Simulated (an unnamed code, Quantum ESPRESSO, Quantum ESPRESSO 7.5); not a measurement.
**Evanescent states of MgF2, fluorite type, lattice constant set to 4.905 Å**

Aim: how fast states decay in the gap of MgF2, fluorite type, lattice constant set to 4.905 Å.

Program: Quantum ESPRESSO 7.5. Level of theory: plane-wave DFT, LDA, PseudoDojo norm-conserving pseudopotentials (cross-check by the unnamed code with PAW datasets). Results are calculated unless marked as measured.

The structure was built from a prototype and need not be the compound's stable phase.

## (1) Set-up

The structure is cubic, space group Fm-3m (No. 225). The conventional cell has a = 4.905 Å, b = 4.905 Å, c = 4.905 Å, α = 90.00°, β = 90.00°, γ = 90.00°. Nearest to Mg lie 8 F at 2.12 Å. Nearest to F lie 4 Mg at 2.12 Å. Farther neighbours and most contacts between anions are not listed.

## (2) Self-consistent run

pwcond needs a cell whose third axis lies along the current and stands perpendicular to the other two.

scf.in

```
&control
  prefix = 'scf'
  outdir = './out'
  pseudo_dir = './pseudo'
  calculation = 'scf'
  tprnfor = .true.
/
&system
  ibrav = 0
  nat = 6
  ntyp = 2
  ecutwfc = 76
  ecutrho = 304
  occupations = 'fixed'
  nbnd = 28
/
&electrons
  conv_thr = 1e-09
  mixing_beta = 0.6
  electron_maxstep = 120
/
ATOMIC_SPECIES
  Mg  24.3050  Mg.dojo-sr-lda-0.4.1-standard.upf
  F   18.9984  F.dojo-sr-lda-0.4.1-standard.upf
CELL_PARAMETERS angstrom
  3.46835876172002 0.00000000000000 0.00000000000000
  0.00000000000000 3.46835876172002 0.00000000000000
  0.00000000000000 0.00000000000000 4.90500000000000
ATOMIC_POSITIONS crystal
  Mg  0.000000000000 0.000000000000 0.000000000000
  F   0.500000000000 0.000000000000 0.250000000000
  F   0.000000000000 0.500000000000 0.250000000000
  Mg  0.500000000000 0.500000000000 0.500000000000
  F   0.500000000000 0.000000000000 0.750000000000
  F   0.000000000000 0.500000000000 0.750000000000
K_POINTS automatic
  8 8 6 0 0 0
```

Launch:

```console
$ OMP_NUM_THREADS=1 mpirun -n 2 pw.x -nk 2 -in scf.in > scf.out
```

The log of the run:

```text
Program PWSCF v.7.5 starts
[citation notice left out]

     Parallel version (MPI & OpenMP), running on       2 processor cores
     Number of MPI processes:                 2
     Threads/MPI process:                     1

     MPI processes distributed on     1 nodes
[...]
Current dimensions of program PWSCF are:
     Max number of different atomic species (ntypx) = 10
     Max number of k-points (npk) =  40000
     Max angular momentum in pseudopotentials (lmaxx) =  4
     Found identity + ( -0.5000 -0.5000 -0.5000) symmetry
     This is a supercell, fractional translations are disabled
     Message from routine setup:
     using ibrav=0 with symmetry is DISCOURAGED, use correct ibrav instead

     K-points division:     npool     =       2
     Subspace diagonalization in iterative solution of the eigenvalue problem:
     a serial algorithm will be used

     G-vector sticks info
     --------------------
     sticks:   dense  smooth     PW     G-vecs:    dense   smooth      PW
     Sum        1041    1041    301                35731    35731    5711

     Using Slab Decomposition

     bravais-lattice index     =            0
     lattice parameter (alat)  =       6.5542  a.u.
     unit-cell volume          =     398.1838 (a.u.)^3
     number of atoms/cell      =            6
     number of atomic types    =            2
     number of electrons       =        48.00
     number of Kohn-Sham states=           28
     kinetic-energy cutoff     =      76.0000  Ry
     charge density cutoff     =     304.0000  Ry
     scf convergence threshold =      1.0E-09
     mixing beta               =       0.6000
     number of iterations used =            8  plain     mixing
     Exchange-correlation= SLA  PW   NOGX NOGC
                           (   1   4   0   0   0   0   0)

     celldm(1)=   6.554248  celldm(2)=   0.000000  celldm(3)=   0.000000
     celldm(4)=   0.000000  celldm(5)=   0.000000  celldm(6)=   0.000000

     crystal axes: (cart. coord. in units of alat)
               a(1) = (   1.000000   0.000000   0.000000 )
               a(2) = (   0.000000   1.000000   0.000000 )
               a(3) = (   0.000000   0.000000   1.414214 )

     reciprocal axes: (cart. coord. in units 2 pi/alat)
               b(1) = (  1.000000  0.000000  0.000000 )
               b(2) = (  0.000000  1.000000  0.000000 )
               b(3) = (  0.000000  0.000000  0.707107 )

     PseudoPot. # 1 for Mg read from file:
     ./pseudo/Mg.dojo-sr-lda-0.4.1-standard.upf
     Pseudo is Norm-conserving, Zval = 10.0
     Generated using ONCVPSP code by D. R. Hamann
     Using radial grid of 1510 points,  4 beta functions with:
                l(1) =   0
                l(2) =   0
                l(3) =   1
                l(4) =   1

     PseudoPot. # 2 for F  read from file:
     ./pseudo/F.dojo-sr-lda-0.4.1-standard.upf
     Pseudo is Norm-conserving + core correction, Zval =  7.0
     Generated using ONCVPSP code by D. R. Hamann
     Using radial grid of  824 points,  5 beta functions with:
                l(1) =   0
                l(2) =   0
                l(3) =   1
                l(4) =   1
                l(5) =   2

     atomic species   valence    mass     pseudopotential
     Mg               10.00    24.30500     Mg( 1.00)
     F                 7.00    18.99840     F ( 1.00)

     16 Sym. Ops., with inversion, found

   Cartesian axes

     site n.     atom                  positions (alat units)
         1        Mg     tau(   1) = (   0.0000000   0.0000000   0.0000000  )
         2        F      tau(   2) = (   0.5000000   0.0000000   0.3535534  )
         3        F      tau(   3) = (   0.0000000   0.5000000   0.3535534  )
         4        Mg     tau(   4) = (   0.5000000   0.5000000   0.7071068  )
         5        F      tau(   5) = (   0.5000000   0.0000000   1.0606602  )
         6        F      tau(   6) = (   0.0000000   0.5000000   1.0606602  )

     number of k points=    60
                       cart. coord. in units 2pi/alat
        k(    1) = (   0.0000000   0.0000000   0.0000000), wk =   0.0052083
        k(    2) = (   0.0000000   0.0000000   0.1178511), wk =   0.0104167
        k(    3) = (   0.0000000   0.0000000   0.2357023), wk =   0.0104167
        k(    4) = (   0.0000000   0.0000000  -0.3535534), wk =   0.0052083
        k(    5) = (   0.0000000   0.1250000   0.0000000), wk =   0.0208333
        k(    6) = (   0.0000000   0.1250000   0.1178511), wk =   0.0416667
        k(    7) = (   0.0000000   0.1250000   0.2357023), wk =   0.0416667
        k(    8) = (   0.0000000   0.1250000  -0.3535534), wk =   0.0208333
        k(    9) = (   0.0000000   0.2500000   0.0000000), wk =   0.0208333
        k(   10) = (   0.0000000   0.2500000   0.1178511), wk =   0.0416667
[...]
k(   60) = (  -0.5000000  -0.5000000  -0.3535534), wk =   0.0052083

     Dense  grid:    35731 G-vectors     FFT dimensions: (  40,  40,  54)

     Estimated max dynamical RAM per process >      95.29 MB

     Estimated total dynamical RAM >     181.86 MB

     Initial potential from superposition of free atoms

     starting charge      47.9985, renormalised to      48.0000
     Starting wfcs are   26 randomized atomic wfcs +    2 random wfcs

     total cpu time spent up to now is        2.1 secs

     per-process dynamical memory:    86.0 Mb

     Self-consistent Calculation

     iteration #  1     ecut=    76.00 Ry     beta= 0.60
     Davidson diagonalization with overlap
     ethr =  1.00E-02,  avg # of iterations =  4.3

     total cpu time spent up to now is        6.5 secs

     total energy              =    -434.38182985 Ry
     estimated scf accuracy    <       0.56769091 Ry

     iteration #  2     ecut=    76.00 Ry     beta= 0.60
[...]
total energy              =    -434.55795101 Ry
     estimated scf accuracy    <       0.14977245 Ry

     iteration #  3     ecut=    76.00 Ry     beta= 0.60
[...]
total energy              =    -434.58353872 Ry
     estimated scf accuracy    <       0.00376851 Ry

     iteration #  4     ecut=    76.00 Ry     beta= 0.60
[...]
total energy              =    -434.58373114 Ry
     estimated scf accuracy    <       0.00036752 Ry

     iteration #  5     ecut=    76.00 Ry     beta= 0.60
[...]
total energy              =    -434.58380010 Ry
     estimated scf accuracy    <       0.00000103 Ry

     iteration #  6     ecut=    76.00 Ry     beta= 0.60
[...]
total energy              =    -434.58380031 Ry
     estimated scf accuracy    <       0.00000004 Ry

     iteration #  7     ecut=    76.00 Ry     beta= 0.60
[...]
End of self-consistent calculation

          k = 0.0000 0.0000 0.0000 (  4461 PWs)   bands (ev):

   -66.9628 -66.9612 -34.3895 -34.3721 -34.3721 -34.3653 -34.3653 -34.3653
   -17.1993 -16.3160 -15.6969 -15.0759  -0.9350   0.3543   0.3543   1.0946
     1.0946   1.0946   3.2125   3.2125   3.2125   3.5395   3.5395   3.9072
    10.1843  14.9696  16.2676  16.9446

          k = 0.0000 0.0000 0.1179 (  4450 PWs)   bands (ev):

   -66.9627 -66.9613 -34.3878 -34.3718 -34.3718 -34.3667 -34.3656 -34.3656
   -17.1456 -16.3816 -15.6583 -15.1208  -0.7070   0.3994   0.3994   1.0402
     1.0402   1.2653   2.8403   3.2337   3.2337   3.5169   3.5169   3.6946
    10.5160  14.8395  15.4317  18.0996

          k = 0.0000 0.0000 0.2357 (  4446 PWs)   bands (ev):

   -66.9624 -66.9616 -34.3835 -34.3714 -34.3704 -34.3704 -34.3668 -34.3668
   -16.9954 -16.5554 -15.5508 -15.2409  -0.0636   0.5260   0.5260   0.8953
     0.8953   1.7409   1.9400   3.1362   3.2922   3.2922   3.4558   3.4558
    11.3472  13.6711  15.7237  17.3400

          k = 0.0000 0.0000-0.3536 (  4442 PWs)   bands (ev):

   -66.9620 -66.9620 -34.3774 -34.3774 -34.3686 -34.3686 -34.3686 -34.3686
   -16.7813 -16.7813 -15.3990 -15.3990   0.7062   0.7062   0.7062   0.7062
     0.8800   0.8800   2.4186   2.4186   3.3732   3.3732   3.3732   3.3732
    12.4403  12.4403  16.4389  16.4389

          k = 0.0000 0.1250 0.0000 (  4422 PWs)   bands (ev):

   -66.9626 -66.9612 -34.3882 -34.3737 -34.3717 -34.3671 -34.3656 -34.3652
   -17.1387 -16.2726 -15.7488 -15.1271  -0.8502   0.3649   0.4449   1.0315
     1.1451   1.1765   2.9463   3.0799   3.2368   3.3850   3.4329   3.8792
    10.5601  15.1561  16.5763  16.9055

          k = 0.0000 0.1250 0.1179 (  4438 PWs)   bands (ev):

   -66.9626 -66.9613 -34.3869 -34.3730 -34.3714 -34.3693 -34.3657 -34.3656
   -17.0860 -16.3369 -15.7102 -15.1721  -0.6256   0.4124   0.4896   1.0799
     1.1227   1.2115   2.7992   3.0535   3.1027   3.3572   3.4083   3.6639
    10.8707  15.0108  15.6375  18.1841

[...]
highest occupied, lowest unoccupied level (ev):     3.9072   10.1843

!    total energy              =    -434.58380031 Ry
     estimated scf accuracy    <          9.7E-10 Ry

     The total energy is the sum of the following terms:
     one-electron contribution =    -219.38147810 Ry
     hartree contribution      =     126.65944428 Ry
     xc contribution           =     -74.49218429 Ry
     ewald contribution        =    -267.36958219 Ry

     convergence has been achieved in   7 iterations

     Forces acting on atoms (cartesian axes, Ry/au):

     atom    1 type  1   force =     0.00000000    0.00000000    0.00000000
     atom    2 type  2   force =     0.00000000    0.00000000    0.00000004
     atom    3 type  2   force =     0.00000000    0.00000000    0.00000004
     atom    4 type  1   force =     0.00000000    0.00000000    0.00000000
     atom    5 type  2   force =     0.00000000    0.00000000   -0.00000004
     atom    6 type  2   force =     0.00000000    0.00000000   -0.00000004

     Total force =     0.000000     Total SCF correction =     0.000000
     SCF correction compared to forces is large: reduce conv_thr to get better values

[...]
=------------------------------------------------------------------------------=
   JOB DONE.
=------------------------------------------------------------------------------=
```

The job ended after 34 s (2 MPI ranks of Intel Xeon Platinum 8375C at 2.90GHz (Ice Lake), shared host; peak memory 0.27 GiB).

Numbers from this step:

```
free energy                          : -5912.8138 eV
valence top, on the run's zero       : 3.907 eV
conduction bottom, on the run's zero : 10.18 eV
gap by band count                    : 6.277 eV
```

The program's own clock; routines nest. Time by routine:

| routine | wall time (s) | calls |
| --- | --- | --- |
| PWSCF | 33.29 | 1 |
| electrons | 30.65 | 1 |
| c_bands | 26.94 | 7 |
| cegterg | 23.66 | 210 |
| h_psi | 20.77 | 782 |
| vloc_psi | 18.14 | 782 |
| fftw | 17.25 | 36696 |
| sum_band | 3.61 | 7 |
| init_run | 1.96 | 1 |
| calbec | 1.58 | 902 |
| wfcinit | 1.49 | 1 |
| h_psi:calbec | 1.33 | 782 |
| init_us_2 | 1.06 | 480 |
| add_vuspsi | 1.06 | 782 |

The run needed 7 iterations to bring the estimated error under 1e-09 Ry.

(Part 1 of 3 ends here.)

[Logs are printed without paths, hosts, clocks, repeated set-up lines and the standing remarks that a program may print on its own settings, such as how far it seeks lower states.]

[Hosts, paths, dates, database ids (printed as entryN), source tags and the programs' standing remarks are cut or masked in the printed files.]

[Maps of the electrostatic potential energy from the unnamed code leave out the sawtooth potential of an applied field or a dipole correction, so their vacuum need not be flat; planar profiles and work functions include it.]
